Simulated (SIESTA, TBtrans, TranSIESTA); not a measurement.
# Transport through 1 layer of Au in Mo(110), on the host's in-plane sites, first of a series, part 3 of 4

Aim: the trend of the conductance over a series that starts from 1 layer of Au in Mo(110), on the host's in-plane sites. The current runs along the third cell vector; the first and last atoms are layers of the leads.

SIESTA 5.4.2, TranSIESTA 5.4.2 and TBtrans 5.4.2; PBEsol, numerical atomic orbitals (DZP), PseudoDojo norm-conserving files converted to PSML; Green functions with half-infinite leads (the session's first sound run).

So far, conductance (G₀): step 4 (T(E) at 0 V, 14 atoms, case layers 1) 0.422; step 6 (2 layers of Au in Mo(110), on the host's in-plane sites, case …) 0.268. Also open channels of the lead: step 4 1.12.

### Step 8. T(E) at 0 V, 16 atoms, case layers 3

This step: PBEsol, numerical atomic orbitals (DZP), PseudoDojo norm-conserving files converted to PSML; open system by non-equilibrium Green functions (TBtrans 5.4.2).

TBT.fdf reads:

```
TS.Voltage 0 eV
%block TBT.k
  16 0 0 0.0
  0 18 0 0.0
  0 0 1 0.0
%endblock TBT.k
%block TBT.Contour.line
  from -1.02 eV to 1.02 eV
  delta 0.04 eV
  method mid-rule
%endblock TBT.Contour.line
TBT.T.Bulk true
TBT.DOS.Gf true
TBT.T.Eig 0
TBT.Elecs.Eta 0.0001 eV
%include DEV.fdf
```

The run is started by

```console
$ OMP_NUM_THREADS=1 mpirun -n 4 tbtrans TBT.fdf > s2.tbt0.out
```

The log of the run:

```text
[set-up: chosen lines alone; mixer, timer, moment and ruler lines and repeats of a warning are left out throughout]
                           *  WELCOME TO TBtrans  *
reinit: Reading from file TBT.fdf
reinit: System Label: DEV
tbt: Number of transport k-points = 146
tbt: Electronic temperature (reference)             =  300.0000 K
tbt: No applied bias
tbt:           >> Electrodes <<
tbt: >> Left
tbt:   Chemical shift                               =    0.000000 eV
tbt:   Electronic temperature                       =  300.000000 K
[...]
tbt:   Electronic temperature                       =  300.000000 K
tbt:   Electrode self-energy imaginary Eta          =  0.1000E-03 eV
ts:              >> TBtrans contour <<
 Left principal cell is perfect!
 Right principal cell is perfect!
Region (8): [A]-device
  [ 5 -- 12 ]
  [ 1 -- 4 ]
  [ 5 -- 7 ]
  [ 13 -- 16 ]
  [ 10 -- 12 ]
Region (3): [TRI] device region
tbt: [memory] sum of electrode and sparse: 8.862 MB
tbt: Estimated file size of DEV.TBT.nc: 8.730 MB
[...]
Currents (ensure entire Fermi function window):
Left -> Right, V [V] / I [A]:  0.00000     V /  0.00000     A
Left -> Right, V [V] / P [W]:  0.00000     V /  0.00000     W
```

Run time: 96 s. Hardware: 4 MPI ranks of Arm Neoverse V1, shared host; peak memory 0.2 GiB.

One spin. Table of transmission by energy, zero at the Fermi level:

energy (eV), transmission and a bar from the least value:
```
   -1.000      0.269 ############
   -0.960      0.264 ##########
   -0.880      0.259 #########
   -0.840      0.251 #######
   -0.800      0.239 ####
   -0.720      0.242 #####
   -0.680      0.235 ###
   -0.640      0.238 ####
   -0.560      0.226 #
   -0.520      0.222 
   -0.440      0.229 ##
   -0.400      0.234 ###
   -0.360      0.239 ####
   -0.280      0.239 ####
   -0.240      0.236 ####
   -0.200      0.247 ######
   -0.120      0.261 ##########
   -0.080      0.260 #########
   -0.040      0.269 ############
    0.000      0.265 ###########
    0.040      0.267 ###########
    0.080      0.267 ###########
    0.120      0.257 #########
    0.200      0.262 ##########
    0.240      0.252 ########
    0.280      0.265 ###########
    0.360      0.282 ###############
    0.400      0.307 #####################
    0.440      0.302 ####################
    0.520      0.304 ####################
    0.560      0.294 ##################
    0.640      0.302 ####################
    0.680      0.288 ################
    0.720      0.285 ###############
    0.800      0.315 #######################
    0.840      0.311 ######################
    0.880      0.310 ######################
    0.960      0.325 #########################
    1.000      0.344 ##############################
```

The conductance is 0.266 G0, 0.63 times that of the case layers 1. Per area that is a resistance of 0.00343 Ω µm², or 2.62 fΩ m² once the contact resistance of the lead's 1.120 channels (thermal mean) is taken off.

### Step 9. Self-consistent junction, 0 V, 16 atoms, case layers 4

This step: PBEsol, numerical atomic orbitals (DZP), PseudoDojo norm-conserving files converted to PSML; open system by non-equilibrium Green functions (TranSIESTA 5.4.2).

System of this step: 4 layers of Au in Mo(110), on the host's in-plane sites. The cell holds 16 atoms: 12 Mo and 4 Au. Cell: a = 3.160 Å, b = 2.737 Å, c = 37.083 Å, α = 90.0°, β = 90.0°, γ = 54.7°. Regions: left electrode layer, 4 atoms (4 Mo); scattering region, 8 atoms (4 Mo and 4 Au); right electrode layer, 4 atoms (4 Mo). The structure's axis is c.

Changed here: layers 4.

DEV.fdf reads:

```
SystemLabel DEV
NumberOfAtoms 16
NumberOfSpecies 2
%block ChemicalSpeciesLabel
  1 42 Mo
  2 79 Au
%endblock ChemicalSpeciesLabel
LatticeConstant 1.0 Ang
%block LatticeVectors
  3.160000 0.000000 0.000000
  1.580000 2.234457 0.000000
  0.000000 0.000000 37.082982
%endblock LatticeVectors
AtomicCoordinatesFormat Ang
%block AtomicCoordinatesAndAtomicSpecies
  0.000000 0.000000 1.117229 1
  1.580000 0.000000 3.351686 1
  0.000000 0.000000 5.586144 1
  1.580000 0.000000 7.820601 1
  0.000000 0.000000 10.055058 1
  1.580000 0.000000 12.289516 1
  0.000000 0.000000 14.690431 2
  1.580000 0.000000 17.257804 2
  0.000000 0.000000 19.825178 2
  1.580000 0.000000 22.392551 2
  0.000000 0.000000 24.793466 1
  1.580000 0.000000 27.027924 1
  0.000000 0.000000 29.262381 1
  1.580000 0.000000 31.496838 1
  0.000000 0.000000 33.731296 1
  1.580000 0.000000 35.965753 1
%endblock AtomicCoordinatesAndAtomicSpecies
XC.Functional GGA
XC.Authors PBEsol
PAO.BasisSize DZP
PAO.EnergyShift 0.01 Ry
PAO.SplitNorm 0.15
Mesh.Cutoff 300 Ry
ElectronicTemperature 300 K
Spin non-polarized
MaxSCFIterations 200
SCF.MustConverge true
SCF.DM.Tolerance 0.002
SCF.H.Tolerance 0.03 eV
TS.SCF.DM.Tolerance 0.0001
TS.SCF.H.Tolerance 2.205e-04 Ry
SCF.Mixer.Method Pulay
SCF.Mixer.Weight 0.05
SCF.Mixer.History 10
WriteMullikenPop 1
%block kgrid.MonkhorstPack
  8 0 0 0.0
  0 10 0 0.0
  0 0 2 0.0
%endblock kgrid.MonkhorstPack
%block TS.Elecs
  Left
  Right
%endblock TS.Elecs
%block TS.Elec.Left
  HS ELEC.TSHS
  DM-init bulk
  chemical-potential Left
  semi-inf-direction -A3
  electrode-position 1
  bulk true
  Eta 0.0001 eV
  Out-of-core true
  tbt.Out-of-core false
%endblock TS.Elec.Left
%block TS.Elec.Right
  HS ELEC.TSHS
  DM-init bulk
  chemical-potential Right
  semi-inf-direction +A3
  electrode-position end -1
  bulk true
  Eta 0.0001 eV
  Out-of-core true
  tbt.Out-of-core false
%endblock TS.Elec.Right
%block TS.ChemPots
  Left
  Right
%endblock TS.ChemPots
%block TS.ChemPot.Left
  mu V/2
  contour.eq
    begin
      C-Left
      T-Left
    end
%endblock TS.ChemPot.Left
%block TS.Contour.C-Left
  part circle
  from -130.0 eV + V/2 to -10 kT + V/2
  points 40
  method g-legendre
%endblock TS.Contour.C-Left
%block TS.Contour.T-Left
  part tail
  from prev to inf
  points 10
  method g-fermi
%endblock TS.Contour.T-Left
%block TS.ChemPot.Right
  mu -V/2
  contour.eq
    begin
      C-Right
      T-Right
    end
%endblock TS.ChemPot.Right
%block TS.Contour.C-Right
  part circle
  from -130.0 eV - V/2 to -10 kT - V/2
  points 40
  method g-legendre
%endblock TS.Contour.C-Right
%block TS.Contour.T-Right
  part tail
  from prev to inf
  points 10
  method g-fermi
%endblock TS.Contour.T-Right
TS.Elecs.Neglect.Principal true
TS.Contours.Eq.Pole 2.5 eV
%block TS.Contours.nEq
  neq
%endblock TS.Contours.nEq
%block TS.Contour.nEq.neq
  part line
  from -|V|/2 - 5 kT to |V|/2 + 5 kT
  delta 0.02 eV
  method mid-rule
%endblock TS.Contour.nEq.neq
Diag.ParallelOverK true
SaveElectrostaticPotential true
DM.UseSaveDM true
SolutionMethod transiesta
TS.Voltage 0 eV
TS.SCF.dQ.Converge false
TS.Contours.nEq.Eta 0.005 eV
```

The run is started by

```console
$ OMP_NUM_THREADS=1 mpirun -n 4 siesta DEV.fdf > s3.scf0.out
```

The log of the run:

```text
[...]
initatomlists: Number of atoms, orbitals, and projectors:     16   304   316
siesta: k-grid: Number of k-points = 93
ts: Voltage                                         =    0.0000 Volts
Attempting to read DM, EDM from TSDE file... Failed...
Attempting to read DM from file... Failed...
InitMesh: MESH = 32 x 30 x 432 = 414720
[...]
iscf     Eharris(eV)        E_KS(eV)     FreeEng(eV)     dDmax    Ef(eV) dHmax(eV)
[...]
ts-scf:   58   -45631.552319   -45631.548366   -45631.548366  0.000175 -4.684303  0.009043
[...]
ts-scf:   60   -45631.542754   -45631.543483   -45631.543483  0.000041 -4.684303  0.003803
ts-q:   131.093    55.078     0.915    55.078     0.915  0.407E-03
ts-scf:   61   -45631.541524   -45631.542509   -45631.542509  0.000067 -4.684303  0.002366
[...]
SCF Convergence by DM+H criterion
max |DM_out - DM_in|         :     0.0000673805
max |H_out - H_in|      (eV) :     0.0023662693
     Q(TS) - Q(dev)          :     0.0004067689
SCF cycle converged after 61 iterations
Total charge                  [Q]  :    244.00041
Excess charge                [dQ]  :  4.06769E-04
siesta:         Total =  -38978.338987
siesta:         Fermi =      -4.684303
Job completed
```

Elapsed: 8.1 min, on 4 MPI ranks; peak memory 1.1 GiB.

The open region is not held to a fixed charge; it ends 4.1e-4 electron over neutrality, which is small.

### Step 10. T(E) at 0 V, 16 atoms, case layers 4

This step: PBEsol, numerical atomic orbitals (DZP), PseudoDojo norm-conserving files converted to PSML; open system by non-equilibrium Green functions (TBtrans 5.4.2).

TBT.fdf is that of step 8.

The run is started by

```console
$ OMP_NUM_THREADS=1 mpirun -n 4 tbtrans TBT.fdf > s3.tbt0.out
```

The log of the run:

```text
[set-up: chosen lines alone; mixer, timer, moment and ruler lines and repeats of a warning are left out throughout]
                           *  WELCOME TO TBtrans  *
reinit: Reading from file TBT.fdf
reinit: System Label: DEV
tbt: Number of transport k-points = 146
tbt: Electronic temperature (reference)             =  300.0000 K
tbt: No applied bias
tbt:           >> Electrodes <<
tbt: >> Left
tbt:   Chemical shift                               =    0.000000 eV
tbt:   Electronic temperature                       =  300.000000 K
[...]
tbt:   Electronic temperature                       =  300.000000 K
tbt:   Electrode self-energy imaginary Eta          =  0.1000E-03 eV
ts:              >> TBtrans contour <<
 Left principal cell is perfect!
 Right principal cell is perfect!
Region (8): [A]-device
  [ 5 -- 12 ]
  [ 1 -- 4 ]
  [ 5 -- 7 ]
  [ 13 -- 16 ]
  [ 10 -- 12 ]
Region (4): [TRI] device region
tbt: [memory] sum of electrode and sparse: 8.616 MB
tbt: Estimated file size of DEV.TBT.nc: 8.730 MB
[...]
Currents (ensure entire Fermi function window):
Left -> Right, V [V] / I [A]:  0.00000     V /  0.00000     A
Left -> Right, V [V] / P [W]:  0.00000     V /  0.00000     W
```

Wall time 95 s (4 MPI ranks); peak memory 0.2 GiB.

One spin. Table of transmission by energy, zero at the Fermi level:

| energy (eV) | transmission |
| --- | --- |
| -1.000 | 0.201 |
| -0.920 | 0.198 |
| -0.880 | 0.201 |
| -0.800 | 0.205 |
| -0.760 | 0.212 |
| -0.720 | 0.205 |
| -0.640 | 0.204 |
| -0.600 | 0.206 |
| -0.520 | 0.194 |
| -0.440 | 0.192 |
| -0.360 | 0.205 |
| -0.320 | 0.204 |
| -0.240 | 0.205 |
| -0.160 | 0.220 |
| -0.120 | 0.243 |
| -0.080 | 0.264 |
| -0.040 | 0.248 |
| 0.000 | 0.245 |
| 0.040 | 0.236 |
| 0.120 | 0.228 |
| 0.160 | 0.235 |
| 0.240 | 0.248 |
| 0.320 | 0.255 |
| 0.360 | 0.259 |
| 0.440 | 0.284 |
| 0.520 | 0.277 |
| 0.600 | 0.306 |
| 0.640 | 0.307 |
| 0.720 | 0.306 |
| 0.760 | 0.332 |
| 0.800 | 0.326 |
| 0.880 | 0.321 |
| 0.920 | 0.308 |
| 1.000 | 0.319 |

The conductance is 0.244 G0, 0.58 times that of the case layers 1. Per area that is a resistance of 0.00373 Ω µm², or 2.92 fΩ m² once the contact resistance of the lead's 1.120 channels (thermal mean) is taken off.

### Step 11. Self-consistent junction, 0 V, 18 atoms, case layers 5

This step: PBEsol, numerical atomic orbitals (DZP), PseudoDojo norm-conserving files converted to PSML; open system by non-equilibrium Green functions (TranSIESTA 5.4.2).

System of this step: 5 layers of Au in Mo(110), on the host's in-plane sites. The cell holds 18 atoms: 13 Mo and 5 Au. Cell: a = 3.160 Å, b = 2.737 Å, c = 41.885 Å, α = 90.0°, β = 90.0°, γ = 54.7°. Regions: left electrode layer, 4 atoms (4 Mo); scattering region, 10 atoms (5 Mo and 5 Au); right electrode layer, 4 atoms (4 Mo). The structure's axis is c.

Changed here: layers 5.

DEV.fdf, as its differences from that of step 9:

```diff
@@ -1,3 +1,3 @@
 SystemLabel DEV
-NumberOfAtoms 16
+NumberOfAtoms 18
 NumberOfSpecies 2
@@ -11,3 +11,3 @@
   1.580000 2.234457 0.000000
-  0.000000 0.000000 37.082982
+  0.000000 0.000000 41.884813
 %endblock LatticeVectors
@@ -25,8 +25,10 @@
   1.580000 0.000000 22.392551 2
-  0.000000 0.000000 24.793466 1
-  1.580000 0.000000 27.027924 1
-  0.000000 0.000000 29.262381 1
-  1.580000 0.000000 31.496838 1
-  0.000000 0.000000 33.731296 1
-  1.580000 0.000000 35.965753 1
+  0.000000 0.000000 24.959924 2
+  1.580000 0.000000 27.360839 1
+  0.000000 0.000000 29.595297 1
+  1.580000 0.000000 31.829754 1
+  0.000000 0.000000 34.064212 1
+  1.580000 0.000000 36.298669 1
+  0.000000 0.000000 38.533127 1
+  1.580000 0.000000 40.767584 1
 %endblock AtomicCoordinatesAndAtomicSpecies
```

The run is started by

```console
$ OMP_NUM_THREADS=1 mpirun -n 4 siesta DEV.fdf > s4.scf0.out
```

The log of the run:

```text
[...]
initatomlists: Number of atoms, orbitals, and projectors:     18   342   359
siesta: k-grid: Number of k-points = 93
ts: Voltage                                         =    0.0000 Volts
Attempting to read DM, EDM from TSDE file... Failed...
Attempting to read DM from file... Failed...
InitMesh: MESH = 32 x 30 x 480 = 460800
[...]
iscf     Eharris(eV)        E_KS(eV)     FreeEng(eV)     dDmax    Ef(eV) dHmax(eV)
[...]
ts-scf:   25   -51553.094087   -51553.086613   -51553.086613  0.000205 -4.679387  0.016552
[...]
ts-scf:   27   -51553.090152   -51553.088880   -51553.088880  0.000086 -4.679387  0.010672
ts-q:   164.092    55.078     0.915    55.078     0.916  0.772E-03
ts-scf:   28   -51553.073502   -51553.081432   -51553.081432  0.000050 -4.679387  0.002886
[...]
SCF Convergence by DM+H criterion
max |DM_out - DM_in|         :     0.0000501486
max |H_out - H_in|      (eV) :     0.0028859477
     Q(TS) - Q(dev)          :     0.0007721121
SCF cycle converged after 28 iterations
Total charge                  [Q]  :    277.00077
Excess charge                [dQ]  :  7.72112E-04
siesta:         Total =  -44899.877912
siesta:         Fermi =      -4.679387
Job completed
```

The job ended after 6.1 min (4 MPI ranks; peak memory 1.2 GiB).

The open region is not held to a fixed charge; it ends 7.7e-4 electron over neutrality, which is small.

### Step 12. T(E) at 0 V, 18 atoms, case layers 5

This step: PBEsol, numerical atomic orbitals (DZP), PseudoDojo norm-conserving files converted to PSML; open system by non-equilibrium Green functions (TBtrans 5.4.2).

TBT.fdf is that of step 10.

The run is started by

```console
$ OMP_NUM_THREADS=1 mpirun -n 4 tbtrans TBT.fdf > s4.tbt0.out
```

The log of the run:

```text
[set-up: chosen lines alone; mixer, timer, moment and ruler lines and repeats of a warning are left out throughout]
                           *  WELCOME TO TBtrans  *
reinit: Reading from file TBT.fdf
reinit: System Label: DEV
tbt: Number of transport k-points = 146
tbt: Electronic temperature (reference)             =  300.0000 K
tbt: No applied bias
tbt:           >> Electrodes <<
tbt: >> Left
tbt:   Chemical shift                               =    0.000000 eV
tbt:   Electronic temperature                       =  300.000000 K
[...]
tbt:   Electronic temperature                       =  300.000000 K
tbt:   Electrode self-energy imaginary Eta          =  0.1000E-03 eV
ts:              >> TBtrans contour <<
 Left principal cell is perfect!
 Right principal cell is perfect!
Region (10): [A]-device
  [ 5 -- 14 ]
  [ 1 -- 4 ]
  [ 5 -- 7 ]
  [ 15 -- 18 ]
  [ 12 -- 14 ]
Region (4): [TRI] device region
tbt: [memory] sum of electrode and sparse: 9.280 MB
tbt: Estimated file size of DEV.TBT.nc: 9.810 MB
[...]
Currents (ensure entire Fermi function window):
Left -> Right, V [V] / I [A]:  0.00000     V /  0.00000     A
Left -> Right, V [V] / P [W]:  0.00000     V /  0.00000     W
```

Wall time 96 s (4 MPI ranks); peak memory 0.21 GiB.

One spin. Transmission against energy, zero at the Fermi level:

energy (eV), transmission and a bar from the least value:
```
   -1.000      0.196 #####
   -0.920      0.184 ##
   -0.880      0.189 ###
   -0.800      0.177 #
   -0.720      0.190 ###
   -0.640      0.173 
   -0.600      0.176 #
   -0.520      0.181 ##
   -0.440      0.182 ##
   -0.360      0.200 #####
   -0.320      0.202 ######
   -0.240      0.203 ######
   -0.160      0.216 ########
   -0.120      0.223 ##########
   -0.080      0.224 ##########
   -0.040      0.218 #########
    0.000      0.208 #######
    0.040      0.202 ######
    0.120      0.214 ########
    0.160      0.226 ##########
    0.240      0.250 ###############
    0.320      0.276 ####################
    0.360      0.281 #####################
    0.440      0.281 #####################
    0.520      0.278 ####################
    0.560      0.295 ########################
    0.600      0.292 #######################
    0.640      0.293 #######################
    0.720      0.263 #################
    0.800      0.273 ###################
    0.880      0.283 #####################
    0.920      0.297 ########################
    1.000      0.328 ##############################
```

The conductance is 0.210 G0, 0.50 times that of the case layers 1. Per area that is a resistance of 0.00434 Ω µm², or 3.52 fΩ m² once the contact resistance of the lead's 1.120 channels (thermal mean) is taken off.

### Step 13. The junction at zero bias, 18 atoms, case layers 6

This step: PBEsol, numerical atomic orbitals (DZP), PseudoDojo norm-conserving files converted to PSML; open system by non-equilibrium Green functions (TranSIESTA 5.4.2).

System of this step: 6 layers of Au in Mo(110), on the host's in-plane sites. The cell holds 18 atoms: 12 Mo and 6 Au. Its edges and angles: a = 3.160 Å, b = 2.737 Å, c = 42.218 Å, α = 90.0°, β = 90.0°, γ = 54.7°. Regions: left electrode layer, 4 atoms (4 Mo); scattering region, 10 atoms (4 Mo and 6 Au); right electrode layer, 4 atoms (4 Mo). The structure's axis is c.

Changed here: layers 6.

DEV.fdf, as its differences from that of step 11:

```diff
@@ -11,3 +11,3 @@
   1.580000 2.234457 0.000000
-  0.000000 0.000000 41.884813
+  0.000000 0.000000 42.217728
 %endblock LatticeVectors
@@ -26,9 +26,9 @@
   0.000000 0.000000 24.959924 2
-  1.580000 0.000000 27.360839 1
-  0.000000 0.000000 29.595297 1
-  1.580000 0.000000 31.829754 1
-  0.000000 0.000000 34.064212 1
-  1.580000 0.000000 36.298669 1
-  0.000000 0.000000 38.533127 1
-  1.580000 0.000000 40.767584 1
+  1.580000 0.000000 27.527297 2
+  0.000000 0.000000 29.928213 1
+  1.580000 0.000000 32.162670 1
+  0.000000 0.000000 34.397127 1
+  1.580000 0.000000 36.631585 1
+  0.000000 0.000000 38.866042 1
+  1.580000 0.000000 41.100500 1
 %endblock AtomicCoordinatesAndAtomicSpecies
```

The run is started by

```console
$ OMP_NUM_THREADS=1 mpirun -n 4 siesta DEV.fdf > s5.scf0.out
```

The log of the run:

```text
[...]
initatomlists: Number of atoms, orbitals, and projectors:     18   342   366
siesta: k-grid: Number of k-points = 93
ts: Voltage                                         =    0.0000 Volts
Attempting to read DM, EDM from TSDE file... Failed...
Attempting to read DM from file... Failed...
InitMesh: MESH = 32 x 30 x 480 = 460800
[...]
iscf     Eharris(eV)        E_KS(eV)     FreeEng(eV)     dDmax    Ef(eV) dHmax(eV)
[...]
ts-scf:   17   -53651.976238   -53651.968286   -53651.968286  0.000243 -4.689428  0.007632
[...]
ts-scf:   19   -53651.987393   -53651.981481   -53651.981481  0.000113 -4.689428  0.002966
ts-q:   169.093    55.078     0.914    55.078     0.915  0.152E-03
ts-scf:   20   -53651.983279   -53651.982362   -53651.982362  0.000048 -4.689428  0.002733
[...]
SCF Convergence by DM+H criterion
max |DM_out - DM_in|         :     0.0000478620
max |H_out - H_in|      (eV) :     0.0027329324
     Q(TS) - Q(dev)          :     0.0001517859
SCF cycle converged after 20 iterations
Total charge                  [Q]  :    282.00015
Excess charge                [dQ]  :  1.51786E-04
siesta:         Total =  -46998.778840
siesta:         Fermi =      -4.689428
Job completed
```

Run time: 5.7 min. Hardware: 4 MPI ranks; peak memory 1.2 GiB.

The open region is not held to a fixed charge; it ends 1.5e-4 electron over neutrality, which is small.

(Continued in part 4 of 4.)

[Logs are printed without paths, hosts, clocks, repeated set-up lines and the standing remarks that a program may print on its own settings, such as how far it seeks lower states.]

[Hosts, paths, dates, database ids (printed as entryN), source tags and the programs' standing remarks are cut or masked in the printed files.]

[The hand estimate by Mott's formula is printed only where it lies within 25 % of the full integral.]
